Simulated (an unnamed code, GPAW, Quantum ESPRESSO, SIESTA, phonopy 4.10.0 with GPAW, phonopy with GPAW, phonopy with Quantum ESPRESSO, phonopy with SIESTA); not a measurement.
# CdAgCl3 (Pm-3m): modes at Γ in several programs, part 2 of 3

Aim: the zone-centre modes of CdAgCl3 (Pm-3m) from the forces on displaced atoms, in more than one program.

Quantum ESPRESSO 7.5; DFT PBE, plane waves, GBRV ultrasoft pseudopotentials (first level; the others are named where they enter).

So far, highest optical zone-centre mode (no LO-TO term) (cm⁻¹): step 5 (from forces to phonons, Quantum ESPRESSO PBE (own cell)) 266.

The structure was built from a prototype and need not be the compound's stable phase.

### Step 7. Displaced cells, GPAW PBE (own cell)

Level of this step: DFT PBE, scalar-relativistic, plane waves, GPAW PAW setups (GPAW).

forces.py

```python
import os
import numpy as np
from ase.io import read, write
from gpaw import GPAW, PW, FermiDirac
from glob import glob
from ase.parallel import parprint, world

def calculator(label):
    return GPAW(mode=PW(600), xc='PBE', kpts={'size': (6, 6, 6), 'gamma': True}, occupations=FermiDirac(0.01),
                convergence={'forces': 1e-4, 'density': 1e-7}, maxiter=200, txt=label + '.txt')

forces = []
for name in sorted(glob('POSCAR-*')):
    atoms = read(name, format='vasp')
    atoms.calc = calculator(name.replace('POSCAR', 'disp'))
    forces.append(atoms.get_forces())
    parprint(name, 'energy', round(atoms.get_potential_energy(), 6), 'eV  largest force', round(float(abs(forces[-1]).max()), 5), 'eV/A', flush=True)
if world.rank == 0:
    np.save('forces.npy', np.array(forces))
```

POSCAR

```
Ag Cd Cl
 1.0000000000000000
     5.1673246000000006    0.0000000000000000    0.0000000000000000
     0.0000000000000000    5.1673246000000006    0.0000000000000000
     0.0000000000000000    0.0000000000000000    5.1673246000000006
 Ag  Cd  Cl 
   1   1   3
Direct
  0.0000000000000000  0.0000000000000000  0.0000000000000000
  0.5000000000000000  0.5000000000000000  0.5000000000000000
  0.5000000000000000  0.5000000000000000  0.0000000000000000
  0.5000000000000000  0.0000000000000000  0.5000000000000000
  0.0000000000000000  0.5000000000000000  0.5000000000000000
```

displace.py

```python
import phonopy
from phonopy.interface.calculator import read_crystal_structure, write_supercells_with_displacements

cell, info = read_crystal_structure('POSCAR', interface_mode='vasp')
ph = phonopy.Phonopy(cell, supercell_matrix=[1, 1, 1], primitive_matrix='P')
ph.generate_displacements(distance=0.02)
write_supercells_with_displacements('vasp', ph.supercell, ph.supercells_with_displacements)
ph.save('phonopy_disp.yaml')
print(len(ph.supercells_with_displacements), 'displaced supercells of', len(ph.supercell), 'atoms')
```

Launch:

```console
$ python displace.py
$ mpirun -n 4 gpaw python forces.py
```

What it wrote:

```text
POSCAR-001 energy -11.898759 eV  largest force 0.02319 eV/A
POSCAR-002 energy -11.897717 eV  largest force 0.09979 eV/A
POSCAR-003 energy -11.897817 eV  largest force 0.10581 eV/A
```

Worked out from the results:

| Quantity | Value |
| --- | --- |
| net force left over, by displaced cell | 6.00e-5, 5.00e-5, 1.00e-5 eV/Å |

The largest force components lie between 0.023 and 0.11 eV/Å.

### Step 8. From forces to phonons, GPAW PBE (own cell)

phonons.py

```python
import numpy as np
import phonopy

ph = phonopy.load('phonopy_disp.yaml', produce_fc=False, is_nac=False)
f = np.load('forces.npy')
ph.forces = f - f.mean(axis=1, keepdims=True)
ph.produce_force_constants()
ph.symmetrize_force_constants()
ph.run_qpoints([[0, 0, 0]])
print('THz', np.round(ph.qpoints.frequencies[0], 3))
ph.set_irreps([0, 0, 0], degeneracy_tolerance=0.05)
ph.show_irreps()
```

Launch:

```console
$ python phonons.py
```

What it wrote:

```text
THz [-2.542 -2.542 -2.542 -2.222 -2.222 -2.222 -0.     0.     0.     1.63
  1.63   1.63   7.834  7.834  7.834]

-------------------------------
  Irreducible representations
-------------------------------
q-point: [0. 0. 0.]
Point group: m-3m
Point group at q-point: m-3m

Original rotation matrices:

     1         2         3         4         5         6
 --------  --------  --------  --------  --------  --------
  1  0  0  -1  0  0   0 -1  0   0  1  0  -1  0  0   1  0  0
  0  1  0   0 -1  0   1  0  0  -1  0  0   0 -1  0   0  1  0
  0  0  1   0  0 -1   0  0  1   0  0 -1   0  0  1   0  0 -1

     7         8         9        10        11        12
 --------  --------  --------  --------  --------  --------
  0  1  0   0 -1  0   1  0  0  -1  0  0   0 -1  0   0  1  0
 -1  0  0   1  0  0   0 -1  0   0  1  0  -1  0  0   1  0  0
  0  0  1   0  0 -1   0  0 -1   0  0  1   0  0 -1   0  0  1

    13        14        15        16        17        18
 --------  --------  --------  --------  --------  --------
 -1  0  0   1  0  0   0  1  0   0 -1  0   0  0  1   0  0 -1
  0  1  0   0 -1  0   1  0  0  -1  0  0   1  0  0  -1  0  0
  0  0 -1   0  0  1   0  0 -1   0  0  1   0  1  0   0 -1  0

    19        20        21        22        23        24
 --------  --------  --------  --------  --------  --------
  0  0  1   0  0 -1   0  0  1   0  0 -1   0  0  1   0  0 -1
  0 -1  0   0  1  0  -1  0  0   1  0  0   0  1  0   0 -1  0
  1  0  0  -1  0  0   0 -1  0   0  1  0  -1  0  0   1  0  0

    25        26        27        28        29        30
 --------  --------  --------  --------  --------  --------
  0  0 -1   0  0  1   0  0 -1   0  0  1   0  0 -1   0  0  1
  1  0  0  -1  0  0   0 -1  0   0  1  0  -1  0  0   1  0  0
  0 -1  0   0  1  0  -1  0  0   1  0  0   0  1  0   0 -1  0

    31        32        33        34        35        36
 --------  --------  --------  --------  --------  --------
  0  0 -1   0  0  1   0  1  0   0 -1  0   1  0  0  -1  0  0
[...]
37        38        39        40        41        42
 --------  --------  --------  --------  --------  --------
[...]
43        44        45        46        47        48
 --------  --------  --------  --------  --------  --------
[...]
Transformation matrix:

 1.000  0.000  0.000
 0.000  1.000  0.000
 0.000  0.000  1.000

Rotation matrices after transformation matrix:

     E         i        C4        S4       C4^2       sgh
 --------  --------  --------  --------  --------  --------
[...]
C4        S4       C4^2       sgh       C2        sgd
 --------  --------  --------  --------  --------  --------
[...]
C4^2       sgh       C2        sgd       C3        S6
 --------  --------  --------  --------  --------  --------
[...]
C2        sgd       C3        S6        C4        S4
 --------  --------  --------  --------  --------  --------
[...]
C3        S6        C2        sgd       C3        S6
 --------  --------  --------  --------  --------  --------
[...]
C4        S4        C3        S6        C4        S4
 --------  --------  --------  --------  --------  --------
[...]
0  1  0   0 -1  0   0  0  1   0  0 -1   0  0  1   0  0 -1
  1  0  0  -1  0  0   1  0  0  -1  0  0   0 -1  0   0  1  0

    C3        S6        C2        sgd       C3        S6
 --------  --------  --------  --------  --------  --------
  0 -1  0   0  1  0  -1  0  0   1  0  0   0 -1  0   0  1  0
  0  0  1   0  0 -1   0  0  1   0  0 -1   0  0 -1   0  0  1
 -1  0  0   1  0  0   0  1  0   0 -1  0   1  0  0  -1  0  0

    C2        sgd       C3        S6        C4        S4
 --------  --------  --------  --------  --------  --------
 -1  0  0   1  0  0   0  1  0   0 -1  0   1  0  0  -1  0  0
  0  0 -1   0  0  1   0  0 -1   0  0  1   0  0 -1   0  0  1
  0 -1  0   0  1  0  -1  0  0   1  0  0   0  1  0   0 -1  0

Character table:

  1 (  -2.542): T1u
    ( 3,   0.0) ( 3, 180.0) ( 1,   0.0) ( 1, 180.0) ( 1, 180.0) ( 1,   0.0)
    ( 1,   0.0) ( 1, 180.0) ( 1, 180.0) ( 1,   0.0) ( 1, 180.0) ( 1,   0.0)
    ( 1, 180.0) ( 1,   0.0) ( 1, 180.0) ( 1,   0.0) ( 0,   0.0) ( 0,   0.0)
    ( 1, 180.0) ( 1,   0.0) ( 0,   0.0) ( 0,   0.0) ( 1,   0.0) ( 1, 180.0)
    ( 0,   0.0) ( 0,   0.0) ( 1, 180.0) ( 1,   0.0) ( 0,   0.0) ( 0,   0.0)
    ( 1,   0.0) ( 1, 180.0) ( 0,   0.0) ( 0,   0.0) ( 1,   0.0) ( 1, 180.0)
    ( 0,   0.0) ( 0,   0.0) ( 1, 180.0) ( 1,   0.0) ( 0,   0.0) ( 0,   0.0)
    ( 1, 180.0) ( 1,   0.0) ( 0,   0.0) ( 0,   0.0) ( 1,   0.0) ( 1, 180.0)

  4 (  -2.222): T2u
    ( 3,   0.0) ( 3, 180.0) ( 1, 180.0) ( 1,   0.0) ( 1, 180.0) ( 1,   0.0)
    ( 1, 180.0) ( 1,   0.0) ( 1, 180.0) ( 1,   0.0) ( 1,   0.0) ( 1, 180.0)
    ( 1, 180.0) ( 1,   0.0) ( 1,   0.0) ( 1, 180.0) ( 0,   0.0) ( 0,   0.0)
    ( 1,   0.0) ( 1, 180.0) ( 0,   0.0) ( 0,   0.0) ( 1, 180.0) ( 1,   0.0)
    ( 0,   0.0) ( 0,   0.0) ( 1,   0.0) ( 1, 180.0) ( 0,   0.0) ( 0,   0.0)
    ( 1, 180.0) ( 1,   0.0) ( 0,   0.0) ( 0,   0.0) ( 1, 180.0) ( 1,   0.0)
    ( 0,   0.0) ( 0,   0.0) ( 1,   0.0) ( 1, 180.0) ( 0,   0.0) ( 0,   0.0)
    ( 1,   0.0) ( 1, 180.0) ( 0,   0.0) ( 0,   0.0) ( 1, 180.0) ( 1,   0.0)

  7 (  -0.000): T1u
[...]
10 (   1.630): T1u
[...]
13 (   7.834): T1u
    ( 3,   0.0) ( 3, 180.0) ( 1,   0.0) ( 1, 180.0) ( 1, 180.0) ( 1,   0.0)
    ( 1,   0.0) ( 1, 180.0) ( 1, 180.0) ( 1,   0.0) ( 1, 180.0) ( 1,   0.0)
    ( 1, 180.0) ( 1,   0.0) ( 1, 180.0) ( 1,   0.0) ( 0,   0.0) ( 0,   0.0)
    ( 1, 180.0) ( 1,   0.0) ( 0,   0.0) ( 0,   0.0) ( 1,   0.0) ( 1, 180.0)
    ( 0,   0.0) ( 0,   0.0) ( 1, 180.0) ( 1,   0.0) ( 0,   0.0) ( 0,   0.0)
    ( 1,   0.0) ( 1, 180.0) ( 0,   0.0) ( 0,   0.0) ( 1,   0.0) ( 1, 180.0)
    ( 0,   0.0) ( 0,   0.0) ( 1, 180.0) ( 1,   0.0) ( 0,   0.0) ( 0,   0.0)
    ( 1, 180.0) ( 1,   0.0) ( 0,   0.0) ( 0,   0.0) ( 1,   0.0) ( 1, 180.0)
```

Numbers from this step:

```yaml
highest_optical_zone_centre_mode_no_lo_to_term: 261.3 cm⁻¹
lowest_optical_zone_centre_mode: -84.79 cm⁻¹
```

No LO-TO term; unit eigenvectors of the mass-weighted matrix. Modes at Γ, with each element's share of the kinetic energy (negative means imaginary):

| mode | frequency (cm⁻¹) | symmetry | Ag % | Cd % | Cl % |
| --- | --- | --- | --- | --- | --- |
| 1 | -84.8 | T1u | 48 | 0 | 51 |
| 2 | -84.8 | T1u | 48 | 0 | 51 |
| 3 | -84.8 | T1u | 48 | 0 | 51 |
| 4 | -74.1 | T2u | 0 | 0 | 100 |
| 5 | -74.1 | T2u | 0 | 0 | 100 |
| 6 | -74.1 | T2u | 0 | 0 | 100 |
| 7 | 0.0 | T1u | 33 | 34 | 33 |
| 8 | 0.0 | T1u | 33 | 34 | 33 |
| 9 | 0.0 | T1u | 33 | 34 | 33 |
| 10 | 54.4 | T1u | 18 | 53 | 28 |
| 11 | 54.4 | T1u | 18 | 53 | 28 |
| 12 | 54.4 | T1u | 18 | 53 | 28 |
| 13 | 261.3 | T1u | 0 | 12 | 88 |
| 14 | 261.3 | T1u | 0 | 12 | 88 |
| 15 | 261.3 | T1u | 0 | 12 | 88 |

The highest optical mode goes from 266 cm⁻¹ in the first level to 261 cm⁻¹ in its own cell, of the same volume.

### Step 9. Side by side: Quantum ESPRESSO PBE GBRV ultrasoft 40 (own cell) and GPAW PBE 600 (own cell)

Both runs label their modes, so like is set beside like.

Numbers from this step:

```
root-mean-square difference : 2.7 cm⁻¹
largest difference          : 4.96 cm⁻¹
```

Optical modes, paired by symmetry label. Frequencies side by side, by row:

```csv
q (reciprocal lattice),mode,Quantum ESPRESSO PBE GBRV ultrasoft 40 (own cell) (cm⁻¹),GPAW PBE 600 (own cell) (cm⁻¹)
0 0 0,1,-85.04,-84.79
0 0 0,2,-85.04,-84.79
0 0 0,3,-85.04,-84.79
0 0 0,4,-76.05,-74.12
0 0 0,5,-76.05,-74.12
0 0 0,6,-76.05,-74.12
0 0 0,10,53.5,54.36
0 0 0,11,53.5,54.36
0 0 0,12,53.5,54.36
0 0 0,13,266.3,261.3
0 0 0,14,266.3,261.3
0 0 0,15,266.3,261.3
```

The largest difference on the solved modes is 5.0 cm⁻¹, 1.9 % of the first level's highest frequency, on a mode that goes from 266 to 261 cm⁻¹.

### Step 10. Forces on displaced atoms, GPAW PBE szp(dzp)

Atomic orbitals (szp(dzp)) on a grid make a smaller and less complete basis than plane waves.

This step: DFT PBE, scalar-relativistic, numerical atomic orbitals (szp(dzp)), GPAW PAW setups (GPAW 26.7.0).

forces.py: that of step 7 with these lines changed.

```diff
@@ -3,3 +3,3 @@
 from ase.io import read, write
-from gpaw import GPAW, PW, FermiDirac
+from gpaw import GPAW, FermiDirac
 from glob import glob
@@ -8,4 +8,4 @@
 def calculator(label):
-    return GPAW(mode=PW(600), xc='PBE', kpts={'size': (6, 6, 6), 'gamma': True}, occupations=FermiDirac(0.01),
-                convergence={'forces': 1e-4, 'density': 1e-7}, maxiter=200, txt=label + '.txt')
+    return GPAW(mode='lcao', basis='szp(dzp)', h=0.14, xc='PBE', kpts={'size': (6, 6, 6), 'gamma': True},
+                occupations=FermiDirac(0.01), convergence={'density': 1e-7}, maxiter=200, txt=label + '.txt')
```

POSCAR

```
Ag Cd Cl
 1.0000000000000000
     5.1672944999999988    0.0000000000000000    0.0000000000000000
     0.0000000000000000    5.1672944999999988    0.0000000000000000
     0.0000000000000000    0.0000000000000000    5.1672944999999988
 Ag  Cd  Cl 
   1   1   3
Direct
  0.0000000000000000  0.0000000000000000  0.0000000000000000
  0.5000000000000000  0.5000000000000000  0.5000000000000000
  0.5000000000000000  0.5000000000000000  0.0000000000000000
  0.5000000000000000  0.0000000000000000  0.5000000000000000
  0.0000000000000000  0.5000000000000000  0.5000000000000000
```

displace.py is that of step 7.

Launch:

```console
$ python displace.py
$ mpirun -n 4 gpaw python forces.py
```

What it wrote:

```text
POSCAR-001 energy -9.678986 eV  largest force 0.03223 eV/A
POSCAR-002 energy -9.677701 eV  largest force 0.11614 eV/A
POSCAR-003 energy -9.678466 eV  largest force 0.10873 eV/A
```

Worked out from the results:

```
net force left over, by displaced cell : 0.00356, 0.00254, 0.01133 eV/Å
```

The largest force components lie between 0.032 and 0.12 eV/Å.

### Step 11. Force constants by phonopy, GPAW PBE szp(dzp)

phonons.py is that of step 8.

Launch:

```console
$ python phonons.py
```

What it wrote:

```text
THz [-3.61  -3.61  -3.61  -3.282 -3.282 -3.282 -0.    -0.     0.     1.153
  1.153  1.153  8.093  8.093  8.093]

-------------------------------
  Irreducible representations
-------------------------------
q-point: [0. 0. 0.]
Point group: m-3m
Point group at q-point: m-3m

Original rotation matrices:

     1         2         3         4         5         6
 --------  --------  --------  --------  --------  --------
  1  0  0  -1  0  0   0 -1  0   0  1  0  -1  0  0   1  0  0
  0  1  0   0 -1  0   1  0  0  -1  0  0   0 -1  0   0  1  0
  0  0  1   0  0 -1   0  0  1   0  0 -1   0  0  1   0  0 -1

     7         8         9        10        11        12
 --------  --------  --------  --------  --------  --------
[...]
13        14        15        16        17        18
 --------  --------  --------  --------  --------  --------
[...]
37        38        39        40        41        42
[...]
43        44        45        46        47        48
[...]
Transformation matrix:

 1.000  0.000  0.000
 0.000  1.000  0.000
[...]
C2        sgd       C3        S6        C4        S4
[...]
C3        S6        C2        sgd       C3        S6
[...]
C4        S4        C3        S6        C4        S4
[...]
C3        S6        C2        sgd       C3        S6
 --------  --------  --------  --------  --------  --------
[...]
C2        sgd       C3        S6        C4        S4
 --------  --------  --------  --------  --------  --------
[...]
0  0 -1   0  0  1   0  0 -1   0  0  1   0  0 -1   0  0  1
  0 -1  0   0  1  0  -1  0  0   1  0  0   0  1  0   0 -1  0

Character table:

  1 (  -3.610): T2u
    ( 3,   0.0) ( 3, 180.0) ( 1, 180.0) ( 1,   0.0) ( 1, 180.0) ( 1,   0.0)
    ( 1, 180.0) ( 1,   0.0) ( 1, 180.0) ( 1,   0.0) ( 1,   0.0) ( 1, 180.0)
    ( 1, 180.0) ( 1,   0.0) ( 1,   0.0) ( 1, 180.0) ( 0,   0.0) ( 0,   0.0)
[...]
4 (  -3.282): T1u
[...]
7 (  -0.000): T1u
[...]
10 (   1.153): T1u
[...]
13 (   8.093): T1u
[...]
( 0,   0.0) ( 0,   0.0) ( 1, 180.0) ( 1,   0.0) ( 0,   0.0) ( 0,   0.0)
    ( 1, 180.0) ( 1,   0.0) ( 0,   0.0) ( 0,   0.0) ( 1,   0.0) ( 1, 180.0)
```

Numbers from this step:

- highest optical zone-centre mode (no LO-TO term): 270.0 cm⁻¹
- lowest optical zone-centre mode: -120.4 cm⁻¹

No LO-TO term; unit eigenvectors of the mass-weighted matrix. Modes at Γ, with each element's share of the kinetic energy (negative means imaginary):

```
mode  frequency (cm⁻¹)  symmetry  Ag %  Cd %  Cl %
   1            -120.4       T2u     0     0   100
   2            -120.4       T2u     0     0   100
   3            -120.4       T2u     0     0   100
   4            -109.5       T1u    38     0    61
   5            -109.5       T1u    38     0    61
   6            -109.5       T1u    38     0    61
   7               0.0       T1u    33    34    33
   8               0.0       T1u    33    34    33
   9               0.0       T1u    33    34    33
  10              38.5       T1u    29    51    20
  11              38.5       T1u    29    51    20
  12              38.5       T1u    29    51    20
  13             270.0       T1u     0    14    86
  14             270.0       T1u     0    14    86
  15             270.0       T1u     0    14    86
```

Displacements in mode 3 (-120.4 cm⁻¹), the largest set to 1:
```
Ag1  0.00  0.00  0.00
Cd2  0.00  0.00  0.00
Cl3 -0.05  1.00  0.00
Cl4  0.05  0.00 -0.81
Cl5  0.00 -1.00  0.81
```

Displacements in mode 14 (270.0 cm⁻¹), the largest set to 1:
```
Ag1  0.00  0.00 -0.01
Cd2  0.00 -0.02 -0.23
Cl3  0.00 -0.01  1.00
Cl4  0.00  0.10 -0.12
Cl5  0.00 -0.01 -0.12
```

The highest optical mode goes from 266 cm⁻¹ in the first level to 270 cm⁻¹ in the same cell.

### Step 12. The two compared: Quantum ESPRESSO PBE GBRV ultrasoft 40 (own cell) and GPAW PBE szp(dzp)

Worked out from the results:

```
root-mean-square difference : 26.48 cm⁻¹
largest difference          : 44.36 cm⁻¹
```

Optical modes, paired by symmetry label. Frequencies side by side, by row:

```
q (reciprocal lattice)  mode  Quantum ESPRESSO PBE GBRV ultrasoft 40 (own cell) (cm⁻¹)  GPAW PBE szp(dzp) (cm⁻¹)
                 0 0 0     1                                                    -85.04                    -109.5
                 0 0 0     2                                                    -85.04                    -109.5
                 0 0 0     3                                                    -85.04                    -109.5
                 0 0 0     4                                                    -76.05                    -120.4
                 0 0 0     5                                                    -76.05                    -120.4
                 0 0 0     6                                                    -76.05                    -120.4
                 0 0 0    10                                                      53.5                     38.47
                 0 0 0    11                                                      53.5                     38.47
                 0 0 0    12                                                      53.5                     38.47
                 0 0 0    13                                                     266.3                       270
                 0 0 0    14                                                     266.3                       270
                 0 0 0    15                                                     266.3                       270
```

The largest difference on the solved modes is 44.4 cm⁻¹, 17 % of the first level's highest frequency, on a mode that goes from 76i to 120i cm⁻¹.

### Step 13. Displaced cells, SIESTA PBE DZP

Strictly confined atomic orbitals (DZP) keep the basis small; forces then carry an error of the basis and a ripple from the real-space grid.

This step: DFT PBE, numerical atomic orbitals (DZP), PseudoDojo norm-conserving pseudopotentials converted to PSML (SIESTA 5.4.2).

forces.py

```python
import os
import numpy as np
from ase.io import read, write
from ase.units import Rydberg
from ase.calculators.siesta import Siesta
from ase.calculators.siesta.parameters import Species
from glob import glob

def calculator(label):
    return Siesta(label='siesta', directory=label, command='mpirun -n 4 siesta < PREFIX.fdf > PREFIX.out', xc='PBE', basis_set='DZP',
                  energy_shift=0.005 * Rydberg, mesh_cutoff=800 * Rydberg, spin='non-polarized', pseudo_path=os.path.abspath('pseudo'), symlink_pseudos=True,
                  species=[Species(symbol=e, basis_set='DZP', pseudopotential=e + '.psml') for e in ['Ag', 'Cd', 'Cl']],
                  fdf_arguments={'kgrid.MonkhorstPack': ['6 0 0 0.0', '0 6 0 0.0', '0 0 6 0.0'], 'SCF.DM.Tolerance': 1e-6, 'MaxSCFIterations': 200, 'SCF.MustConverge': True,
                                 'ElectronicTemperature': '0.01 eV', 'SCF.Mixer.Weight': 0.2, 'SCF.Mixer.History': 8, 'Diag.ParallelOverK': True,
                                 'Grid.CellSampling': ['0.5 0.5 0.0', '0.5 0.0 0.5', '0.0 0.5 0.5']})

forces = []
for name in sorted(glob('POSCAR-*')):
    atoms = read(name, format='vasp')
    atoms.calc = calculator(name.replace('POSCAR', 'disp'))
    forces.append(atoms.get_forces())
    print(name, 'energy', round(atoms.get_potential_energy(), 6), 'eV  largest force', round(float(abs(forces[-1]).max()), 5), 'eV/A', flush=True)
np.save('forces.npy', np.array(forces))
```

POSCAR is that of step 10.

displace.py is that of step 10.

Launch:

```console
$ python displace.py
$ python forces.py
```

What it wrote:

```text
POSCAR-001 energy -10328.262478 eV  largest force 0.02316 eV/A
POSCAR-002 energy -10328.261385 eV  largest force 0.11417 eV/A
POSCAR-003 energy -10328.261462 eV  largest force 0.11784 eV/A
```

Numbers from this step:

```
net force left over, by displaced cell : 6.00e-5, 9.00e-5, 2.00e-5 eV/Å
```

The largest force components lie between 0.023 and 0.12 eV/Å.

(Continued in part 3 of 3.)

[Host names and launcher messages were left out of these logs when they were recorded.]

[Logs are printed without paths, hosts, clocks, repeated set-up lines and the standing remarks that a program may print on its own settings, such as how far it seeks lower states.]

[Hosts, paths, dates, database ids (printed as entryN), source tags and the programs' standing remarks are cut or masked in the printed files.]
